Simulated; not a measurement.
# C on Cu(100): change of the work function, part 2 of 4

How does C on the hollow site change the work function of Cu(100) as the layer fills?

Plane-wave DFT, PBE, built-in PAW.

So far, work function, upper face (eV): step 2 (the clean slab) 4.57.

### Step 3. The covered slab, k-mesh 4×4×1, coverage 0.111 ML

System of this step: Cu36C (C/Cu(100)). The cell holds 37 atoms: 36 Cu and 1 C. Its edges and angles: a = 7.658 Å, b = 7.658 Å, c = 24.572 Å, α = 90.0°, β = 90.0°, γ = 90.0°. Vacuum lies along c.

The clean slab as it ended is repeated in the plane and the adsorbate is set on one face; the cell's size fixes the coverage, and the k-mesh shrinks with it to keep the sampling density about even. Adsorbate and upper layers relax, since the dipole depends on the height.

input.yaml

```yaml
crystal:
  lattice:
    - [7.6579664403, 0.0, 0.0]
    - [0.0, 7.6579664403, 0.0]
    - [0.0, 0.0, 24.5720287442]
  atoms:
    - { symbol: Cu, position: [0.1666666667, 0.1666666667, 0.3662701234] }
    - { symbol: Cu, position: [0.0, 0.0, 0.4397276315] }
    - { symbol: Cu, position: [0.1666666667, 0.1666666667, 0.5144601642] }
    - { symbol: Cu, position: [0.0, 0.0, 0.586763496] }
    - { symbol: Cu, position: [0.1666666667, 0.5, 0.3662701234] }
    - { symbol: Cu, position: [0.0, 0.3333333333, 0.4397276315] }
    - { symbol: Cu, position: [0.1666666667, 0.5, 0.5144601642] }
    - { symbol: Cu, position: [0.0, 0.3333333333, 0.586763496] }
    - { symbol: Cu, position: [0.1666666667, 0.8333333333, 0.3662701234] }
    - { symbol: Cu, position: [0.0, 0.6666666667, 0.4397276315] }
    - { symbol: Cu, position: [0.1666666667, 0.8333333333, 0.5144601642] }
    - { symbol: Cu, position: [0.0, 0.6666666667, 0.586763496] }
    - { symbol: Cu, position: [0.5, 0.1666666667, 0.3662701234] }
    - { symbol: Cu, position: [0.3333333333, 0.0, 0.4397276315] }
    - { symbol: Cu, position: [0.5, 0.1666666667, 0.5144601642] }
    - { symbol: Cu, position: [0.3333333333, 0.0, 0.586763496] }
    - { symbol: Cu, position: [0.5, 0.5, 0.3662701234] }
    - { symbol: Cu, position: [0.3333333333, 0.3333333333, 0.4397276315] }
    - { symbol: Cu, position: [0.5, 0.5, 0.5144601642] }
    - { symbol: Cu, position: [0.3333333333, 0.3333333333, 0.586763496] }
    - { symbol: Cu, position: [0.5, 0.8333333333, 0.3662701234] }
    - { symbol: Cu, position: [0.3333333333, 0.6666666667, 0.4397276315] }
    - { symbol: Cu, position: [0.5, 0.8333333333, 0.5144601642] }
    - { symbol: Cu, position: [0.3333333333, 0.6666666667, 0.586763496] }
    - { symbol: Cu, position: [0.8333333333, 0.1666666667, 0.3662701234] }
    - { symbol: Cu, position: [0.6666666667, 0.0, 0.4397276315] }
    - { symbol: Cu, position: [0.8333333333, 0.1666666667, 0.5144601642] }
    - { symbol: Cu, position: [0.6666666667, 0.0, 0.586763496] }
    - { symbol: Cu, position: [0.8333333333, 0.5, 0.3662701234] }
    - { symbol: Cu, position: [0.6666666667, 0.3333333333, 0.4397276315] }
    - { symbol: Cu, position: [0.8333333333, 0.5, 0.5144601642] }
    - { symbol: Cu, position: [0.6666666667, 0.3333333333, 0.586763496] }
    - { symbol: Cu, position: [0.8333333333, 0.8333333333, 0.3662701234] }
    - { symbol: Cu, position: [0.6666666667, 0.6666666667, 0.4397276315] }
    - { symbol: Cu, position: [0.8333333333, 0.8333333333, 0.5144601642] }
    - { symbol: Cu, position: [0.6666666667, 0.6666666667, 0.586763496] }
    - { symbol: C, position: [0.1666666667, 0.1666666667, 0.6337298766] }
kpoints:
  mp_grid: { grid: [4, 4, 1] }
hamiltonian:
  xc: pbe
scf:
  occupations: { method: fermi_dirac, width: 0.1 }
  convergence: { dr2_threshold: 1.0e-08 }
efield:
  axis: 3
  dipole_correction: true
  ramp_position: 0.97
  ramp_width: 0.06
relax:
  f_tol: 0.02
  max_steps: 60
  constraints:
    - { sites: [0, 1, 4, 5, 8, 9, 12, 13, 16, 17, 20, 21, 24, 25, 28, 29, 32, 33] }
output:
  write_potential: true
  write_density: true
  volumetric_format: npy
```

Run with:

```
dft run input.yaml --threads 4 --pin off --max-ram 16384MiB --backend cpu --events-out ev --progress --plain --runs-dir out
```

Numbers of over 12 decimals in the logs are rounded to 6 here.

Log:

```text
[...]
Crystal: 37 atoms, lattice volume = 1441.013 Å³
Basis set: ecut = 420 eV, 28063 PW (Γ), exchange–correlation on 108×108×360 points (8 copies of the dense FFT grid, shifted against one another)
Bands: 413, of which v1, the nominal top of the filled ones, is band 344 counted from 1 (343 counted from 0)
Symmetry: 8 space group operations
[...]
k-points: 6 of 16
[...]
SCF iter   1: F=—  HF=-238743.601910 eV  |F-HF|=—  |Δ(HF+E_count)|=         —  Δρ=2.65e-3  dr2=2.15e-1  ethr=1.77e-3  p=-0.181 e·Å  D=-2.27e-2 V/Å  ΔV_dip=0.56 eV  dr2_dipole=5.81e-4  V_vac-E_F(+/−)=5.03/4.47 eV  ⟨swp⟩=7.7  Hψ=10782  notcnv=0  defer=178
[...]
SCF iter  12: F=-238743.620435 eV  HF=-238743.620435 eV  |F-HF|=1.17e-7  |Δ(HF+E_count)|=   3.19e-7  Δρ=5.90e-7  dr2=3.79e-9  ethr=1.45e-12  p=-0.175 e·Å  D=-2.20e-2 V/Å  ΔV_dip=0.54 eV  dr2_dipole=3.36e-12  V_vac-E_F(+/−)=5.06/4.52 eV  ⟨swp⟩=9.3  Hψ=16303  notcnv=0
SCF 1 converged in 12 iterations: F = -238743.620435 eV  dr2 = 3.79e-9
[...]
relax step   1: F+E_penalty+E_count = -238743.62043548 eV  Δ(F+E_penalty+E_count) = +0.000e0 eV  max|allowed force component| = 3.048e0 eV/Å  Δτ_max = 0.0000 Å  (12 SCF iters, accepted)
[...]
SCF iter  13: F=-238744.150094 eV  HF=-238744.150094 eV  |F-HF|=6.06e-8  |Δ(HF+E_count)|=   1.48e-7  Δρ=5.82e-7  dr2=4.62e-9  ethr=1.45e-12  p=-0.152 e·Å  D=-1.91e-2 V/Å  ΔV_dip=0.47 eV  dr2_dipole=2.24e-10  V_vac-E_F(+/−)=4.98/4.51 eV  ⟨swp⟩=8.2  Hψ=14921  notcnv=0
SCF 2 converged in 13 iterations: F = -238744.150094 eV  dr2 = 4.62e-9
[...]
relax step   2: F+E_penalty+E_count = -238744.15009396 eV  Δ(F+E_penalty+E_count) = -5.297e-1 eV  max|allowed force component| = 2.314e0 eV/Å  Δτ_max = 0.1806 Å  (13 SCF iters, accepted)
SCF iter   1: F=—  HF=-238744.667764 eV  |F-HF|=—  |Δ(HF+E_count)|=         —  Δρ=5.20e-3  dr2=3.50e-1  ethr=5.21e-4  p=-0.152 e·Å  D=-1.91e-2 V/Å  ΔV_dip=0.47 eV  dr2_dipole=1.54e-4  V_vac-E_F(+/−)=4.99/4.52 eV  ⟨swp⟩=5.5  Hψ=5842  notcnv=0  defer=259
[...]
SCF iter  14: F=-238744.583357 eV  HF=-238744.583357 eV  |F-HF|=2.30e-9  |Δ(HF+E_count)|=   6.35e-8  Δρ=2.27e-7  dr2=1.51e-9  ethr=1.45e-12  p=-0.123 e·Å  D=-1.54e-2 V/Å  ΔV_dip=0.38 eV  dr2_dipole=8.47e-11  V_vac-E_F(+/−)=4.90/4.52 eV  ⟨swp⟩=8.3  Hψ=15393  notcnv=0
SCF 3 converged in 14 iterations: F = -238744.583357 eV  dr2 = 1.51e-9
[...]
relax step   3: F+E_penalty+E_count = -238744.58335678 eV  Δ(F+E_penalty+E_count) = -4.333e-1 eV  max|allowed force component| = 9.596e-1 eV/Å  Δτ_max = 0.1939 Å  (14 SCF iters, accepted)
[...]
relax step   4: F+E_penalty+E_count = -238744.74111111 eV  Δ(F+E_penalty+E_count) = -1.578e-1 eV  max|allowed force component| = 4.523e-1 eV/Å  Δτ_max = 0.2000 Å  (12 SCF iters, accepted)
[...]
relax step   5: F+E_penalty+E_count = -238744.79385825 eV  Δ(F+E_penalty+E_count) = -5.275e-2 eV  max|allowed force component| = 1.280e-1 eV/Å  Δτ_max = 0.1650 Å  (13 SCF iters, accepted)
[...]
relax step   6: F+E_penalty+E_count = -238744.79886400 eV  Δ(F+E_penalty+E_count) = -5.006e-3 eV  max|allowed force component| = 3.928e-2 eV/Å  Δτ_max = 0.0555 Å  (11 SCF iters, accepted)
SCF iter   1: F=—  HF=-238744.799750 eV  |F-HF|=—  |Δ(HF+E_count)|=         —  Δρ=3.98e-4  dr2=1.32e-3  ethr=1.66e-6  p=-0.086 e·Å  D=-1.08e-2 V/Å  ΔV_dip=0.27 eV  dr2_dipole=1.53e-5  V_vac-E_F(+/−)=4.81/4.54 eV  ⟨swp⟩=4.0  Hψ=5635  notcnv=0  defer=273
[...]
SCF iter  10: F=-238744.800091 eV  HF=-238744.800091 eV  |F-HF|=1.02e-7  |Δ(HF+E_count)|=   3.74e-8  Δρ=4.49e-7  dr2=2.06e-9  ethr=1.45e-12  p=-0.085 e·Å  D=-1.07e-2 V/Å  ΔV_dip=0.26 eV  dr2_dipole=7.63e-11  V_vac-E_F(+/−)=4.80/4.54 eV  ⟨swp⟩=8.5  Hψ=15352  notcnv=0
SCF 7 converged in 10 iterations: F = -238744.800091 eV  dr2 = 2.06e-9
relax step   7: F+E_penalty+E_count = -238744.80009125 eV  Δ(F+E_penalty+E_count) = -1.227e-3 eV  max|allowed force component| = 5.315e-3 eV/Å  Δτ_max = 0.0070 Å  (10 SCF iters, accepted)
NSCF: frozen V_eff on 6 k-points
[...]
SCF converged after 10 iterations
Free energy (F): -238744.800091 eV
[...]
Internal energy: -238744.353190 eV  (E = F + TS)
E sigma→0 (E₀):  -238744.576641 eV
Entropy (-TS):   -0.446901 eV (-12.078 meV/atom)
Fermi energy:    1.757091 eV
Dipole field:    D = -0.010665 V/Å  (p = -0.084935 e·Å, saw-weighted, corrected)
Work function:   Φ+ = 4.8032 eV   Φ− = 4.5411 eV
[...]
--- Forces (eV/Å), atoms counted from 1 ---
  atom   1  Cu     0.00000000     0.00000000     0.12046583
  atom   2  Cu     0.00158210     0.00158210    -0.11734092
  atom   3  Cu    -0.00000000     0.00000000    -0.00531523
  atom   4  Cu    -0.00215614    -0.00215614     0.00060272
  atom   5  Cu     0.00000000    -0.02972921     0.09227636
  atom   6  Cu     0.00158210    -0.00158210    -0.11734092
  atom   7  Cu     0.00000000    -0.00081390     0.00035896
  atom   8  Cu    -0.00215614     0.00215614     0.00060272
  atom   9  Cu     0.00000000     0.02972921     0.09227636
  atom  10  Cu     0.00354160     0.00000000    -0.09314738
  atom  11  Cu     0.00000000     0.00081390     0.00035896
  atom  12  Cu     0.00090882     0.00000000    -0.00043838
  atom  13  Cu    -0.02972921     0.00000000     0.09227636
  atom  14  Cu    -0.00158210     0.00158210    -0.11734092
  atom  15  Cu    -0.00081390     0.00000000     0.00035896
  atom  16  Cu     0.00215614    -0.00215614     0.00060272
  atom  17  Cu    -0.02068272    -0.02068272     0.12362509
  atom  18  Cu    -0.00158210    -0.00158210    -0.11734092
  atom  19  Cu    -0.00046505    -0.00046505    -0.00046933
  atom  20  Cu     0.00215614     0.00215614     0.00060272
  atom  21  Cu    -0.02068272     0.02068272     0.12362509
  atom  22  Cu    -0.00354160     0.00000000    -0.09314738
  atom  23  Cu    -0.00046505     0.00046505    -0.00046933
  atom  24  Cu    -0.00090882     0.00000000    -0.00043838
  atom  25  Cu     0.02972921     0.00000000     0.09227636
  atom  26  Cu    -0.00000000     0.00354160    -0.09314738
  atom  27  Cu     0.00081390     0.00000000     0.00035896
  atom  28  Cu    -0.00000000     0.00090882    -0.00043838
  atom  29  Cu     0.02068272    -0.02068272     0.12362509
  atom  30  Cu    -0.00000000    -0.00354160    -0.09314738
  atom  31  Cu     0.00046505    -0.00046505    -0.00046933
  atom  32  Cu     0.00000000    -0.00090882    -0.00043838
  atom  33  Cu     0.02068272     0.02068272     0.12362509
  atom  34  Cu    -0.00000000     0.00000000    -0.13760365
  atom  35  Cu     0.00046505     0.00046505    -0.00046933
  atom  36  Cu    -0.00000000     0.00000000    -0.00196678
  atom  37  C      0.00000000     0.00000000     0.00255840
  max |Σ_I F_I| component: 7.05e-6 eV/Å
--- Band table (eV; the first three rows and the last of 6) ---
  k-point 0: bands = [... 340 lower, 1.1133, 1.1629, 1.1629, 1.3263, 1.5171, 1.5171, 1.7781, 1.8940, ... 65 higher]
  k-point 1: bands = [... 340 lower, 0.9299, 1.3224, 1.3591, 1.5399, 1.5437, 1.8299, 2.1124, 2.3234, ... 65 higher]
  k-point 2: bands = [... 340 lower, 1.3815, 1.5555, 1.6455, 1.7174, 1.7477, 2.0436, 2.1235, 2.1795, ... 65 higher]
  k-point 5: bands = [... 340 lower, 1.9803, 1.9982, 2.0034, 2.0034, 2.0234, 2.1313, 2.2223, 2.2223, ... 65 higher]
--- Relaxed structure (7 steps of the walk, 7 accepted, 0 SCFs on fresh bases) ---
  F+E_penalty+E_count = -238744.80009125 eV   max|allowed force component| = 5.315e-3 eV/Å
  atoms:
    - { symbol: Cu, position: [0.166667, 0.166667, 0.3662701234] }
    - { symbol: Cu, position: [1.6666659794015235e-11, 1.6666659794015235e-11, 0.439728] }
    - { symbol: Cu, position: [0.166667, 0.166667, 0.514395] }
    - { symbol: Cu, position: [-0.00679148, -0.00679148, 0.590388] }
    - { symbol: Cu, position: [0.166667, 0.500000, 0.3662701234] }
    - { symbol: Cu, position: [1.6666659794015235e-11, 0.333333, 0.439728] }
    - { symbol: Cu, position: [0.166667, 0.500098, 0.514365] }
    - { symbol: Cu, position: [-0.00679148, 0.340125, 0.590388] }
    - { symbol: Cu, position: [0.166667, 0.833333, 0.3662701234] }
    - { symbol: Cu, position: [1.6666659794015235e-11, 0.666667, 0.439728] }
    - { symbol: Cu, position: [0.166667, 0.833236, 0.514365] }
    - { symbol: Cu, position: [-0.000823217, 0.666667, 0.586780] }
    - { symbol: Cu, position: [0.500000, 0.166667, 0.3662701234] }
    - { symbol: Cu, position: [0.333333, 1.6666659794015235e-11, 0.439728] }
    - { symbol: Cu, position: [0.500098, 0.166667, 0.514365] }
    - { symbol: Cu, position: [0.340125, -0.00679148, 0.590388] }
    - { symbol: Cu, position: [0.500000, 0.500000, 0.3662701234] }
    - { symbol: Cu, position: [0.333333, 0.333333, 0.439728] }
    - { symbol: Cu, position: [0.499807, 0.499807, 0.514689] }
    - { symbol: Cu, position: [0.340125, 0.340125, 0.590388] }
    - { symbol: Cu, position: [0.500000, 0.833333, 0.3662701234] }
    - { symbol: Cu, position: [0.333333, 0.666667, 0.439728] }
    - { symbol: Cu, position: [0.499807, 0.833527, 0.514689] }
    - { symbol: Cu, position: [0.334157, 0.666667, 0.586780] }
    - { symbol: Cu, position: [0.833333, 0.166667, 0.3662701234] }
    - { symbol: Cu, position: [0.666667, 1.6666659794015235e-11, 0.439728] }
    - { symbol: Cu, position: [0.833236, 0.166667, 0.514365] }
    - { symbol: Cu, position: [0.666667, -0.000823217, 0.586780] }
    - { symbol: Cu, position: [0.833333, 0.500000, 0.3662701234] }
    - { symbol: Cu, position: [0.666667, 0.333333, 0.439728] }
    - { symbol: Cu, position: [0.833527, 0.499807, 0.514689] }
    - { symbol: Cu, position: [0.666667, 0.334157, 0.586780] }
    - { symbol: Cu, position: [0.833333, 0.833333, 0.3662701234] }
    - { symbol: Cu, position: [0.666667, 0.666667, 0.439728] }
    - { symbol: Cu, position: [0.833527, 0.833527, 0.514689] }
    - { symbol: Cu, position: [0.666667, 0.666667, 0.587159] }
    - { symbol: C, position: [0.166667, 0.166667, 0.601131] }
```

Elapsed: 19 min, on 4 threads of Arm Neoverse V2, shared host; peak memory 11 GiB.

Relaxation path:

```csv
step,energy less that of the first step (eV),largest force component (eV/Å)
1,0.0000,3.0484
2,-0.5297,2.3135
3,-0.9629,0.9596
4,-1.1207,0.4523
5,-1.1734,0.1280
6,-1.1784,0.0393
7,-1.1797,0.0053
```

Forces are held to the 8 operations that the run works with; a distortion that breaks them can't arise in this run.

The atoms that moved most (Å):

```csv
atom,dx,dy,dz,length
C37,0.000,0.000,-0.801,0.801
Cu20,0.052,0.052,0.089,0.116
Cu16,0.052,-0.052,0.089,0.116
Cu8,-0.052,0.052,0.089,0.116
Cu4,-0.052,-0.052,0.089,0.116
Cu36,0.000,0.000,0.010,0.010
Cu28,0.000,-0.006,0.000,0.006
Cu12,-0.006,0.000,0.000,0.006
```

The relaxed structure:

```
Cu C
1.0
     7.65797    0.00000    0.00000
     0.00000    7.65797    0.00000
     0.00000    0.00000   24.57203
Cu C
36 1
Direct
  0.16667 0.16667 0.36627
  0.00000 0.00000 0.43973
  0.16667 0.16667 0.51440
  0.99321 0.99321 0.59039
  0.16667 0.50000 0.36627
  0.00000 0.33333 0.43973
  0.16667 0.50010 0.51436
  0.99321 0.34012 0.59039
  0.16667 0.83333 0.36627
  0.00000 0.66667 0.43973
  0.16667 0.83324 0.51436
  0.99918 0.66667 0.58678
  0.50000 0.16667 0.36627
  0.33333 0.00000 0.43973
  0.50010 0.16667 0.51436
  0.34012 0.99321 0.59039
  0.50000 0.50000 0.36627
  0.33333 0.33333 0.43973
  0.49981 0.49981 0.51469
  0.34012 0.34012 0.59039
  0.50000 0.83333 0.36627
  0.33333 0.66667 0.43973
  0.49981 0.83353 0.51469
  0.33416 0.66667 0.58678
  0.83333 0.16667 0.36627
  0.66667 0.00000 0.43973
  0.83324 0.16667 0.51436
  0.66667 0.99918 0.58678
  0.83333 0.50000 0.36627
  0.66667 0.33333 0.43973
  0.83353 0.49981 0.51469
  0.66667 0.33416 0.58678
  0.83333 0.83333 0.36627
  0.66667 0.66667 0.43973
  0.83353 0.83353 0.51469
  0.66667 0.66667 0.58716
  0.16667 0.16667 0.60113
```

Numbers from this step:

| Item | Value |
| --- | --- |
| energy at zero smearing | -238744.5766 eV |
| work function, upper face | 4.803 eV |
| work function, lower face | 4.541 eV |
| dipole along the normal | -0.08493 e·Å |
| step between the vacuum levels | 0.2621 eV |

Running mean over 1.805 Å of the planar mean; the ramp of the sawtooth is left out. The electron's electrostatic potential energy less the Fermi level by z:

```csv
z (Å),electron's electrostatic potential energy less the Fermi level (eV)
4,4.54
5,4.54
6,4.51
7,4.07
8,-1.44
9,-8.30
10,-8.72
11,-8.71
12,-8.52
13,-8.75
14,-9.08
15,-6.55
16,2.94
17,4.68
18,4.79
19,4.80
20,4.80
21,4.80
```

The relaxation took 7 steps and lowered the energy by 1.2 eV; the largest force on the free atoms ends at 0.0053 eV/Å.

The covered face has 4.80 eV, +0.23 eV against the clean one; the bare back face has moved by -0.04 eV, a measure of how thin the slab is.

(Continued in part 3 of 4.)

[Logs are printed without paths, hosts, clocks, repeated set-up lines and the standing remarks that a program may print on its own settings, such as how far it seeks lower states.]

[Hosts, paths, dates, database ids (printed as entryN), source tags and the programs' standing remarks are cut or masked in the printed files.]

[Maps of the electrostatic potential energy from the program leave out the sawtooth potential of an applied field or a dipole correction, so their vacuum need not be flat; planar profiles and work functions include it.]
